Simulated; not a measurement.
# Ti2NCl2 MXene bilayer, AA: dipole of the cell against applied field, fitted and tested on a withheld row

System: Ti2NCl2 MXene bilayer, AA, 4 Cl, 4 Ti and 2 N in the cell. Cell as run: a = 3.199, b = 3.199, c = 31.815 Å, angles 90.0, 90.0, 120.0°, 10 atoms. From the study “Ti2NCl2 MXene bilayer (AA) in a perpendicular field”.

Method: plane-wave DFT, PBE-D3(BJ), built-in PAW; response to a field along the normal, atoms held. There is no gap over 0.03 eV, with or without the field. The main runs have no spin polarisation; a magnetic state could lie lower and would change these results.

Results; the value marked ? is withheld:

| applied field (V/Å) | dipole of the cell (e·Å) |
| --- | --- |
| -0.05 | -0.0373 |
| 0 | 0.0000 |
| 0.05 | 0.0373 |
| 0.1 | 0.0745 |
| 0.2 | 0.1490 |
| 0.3 | ? |

What dipole of the cell should the row at applied field = 0.3 V/Å hold? Fit a suitable law to the other rows.

**Law.** In a weak field the induced dipole is proportional to the field, so the points should lie on a straight line whose intercept is the permanent dipole. In symbols, p = c0 + c1 F, with dipole of the cell in e·Å.

**Fit.** Least squares on 5 rows: the means are 0.06 for F and 0.0447 for the value; the sums about the means are Sxx = 0.037 and Sxy = 0.02757. So c1 = Sxy/Sxx = 0.745135 and c0 = 0.0447 − c1 × 0.06 = -8.1081e-6.

| applied field (V/Å) | computed | fit | computed − fit |
| --- | --- | --- | --- |
| -0.05 | -0.0373 | -0.03726 | -0.00004 |
| 0 | 0.0000 | -0.00001 | 0.00001 |
| 0.05 | 0.0373 | 0.03725 | 0.00005 |
| 0.1 | 0.0745 | 0.07451 | -0.00001 |
| 0.2 | 0.1490 | 0.14902 | -0.00002 |

The slope, 0.745 e Å²/V, is the response of the cell; times 14.40 eV Å it is a polarisability volume α of 10.7 Å³. Over the cell's area of 8.864 Å², 4πα/A = 15.2 Å, which in a slab model is d (1 − 1/ε).

**Prediction.** At applied field = 0.3 V/Å the law predicts 0.22353 e·Å. The computed value is 0.2236 e·Å, within one unit of its last digit of the prediction. The row lies beyond the fitted rows, so this is an extrapolation. The miss is of the size of the rounding of the printed values.

Measured cost of this study's runs, whether or not they are used above (PBE-D3(BJ), Ti2NCl2, 10 atoms, k-mesh 18×18×1, cutoff 420 eV), all on 4 threads of Arm Neoverse V2, shared host:

| run | runs | wall time |
| --- | --- | --- |
| SCF, bands and DOS | 2 | 48 to 54 s each |
| SCF and bands | 4 | 36 to 37 s each |

[Hosts, paths, dates, database ids (printed as entryN), source tags and the programs' standing remarks are cut or masked in the printed files.]

[Maps of the electrostatic potential energy from the program leave out the sawtooth potential of an applied field or a dipole correction, so their vacuum need not be flat; planar profiles and work functions include it.]
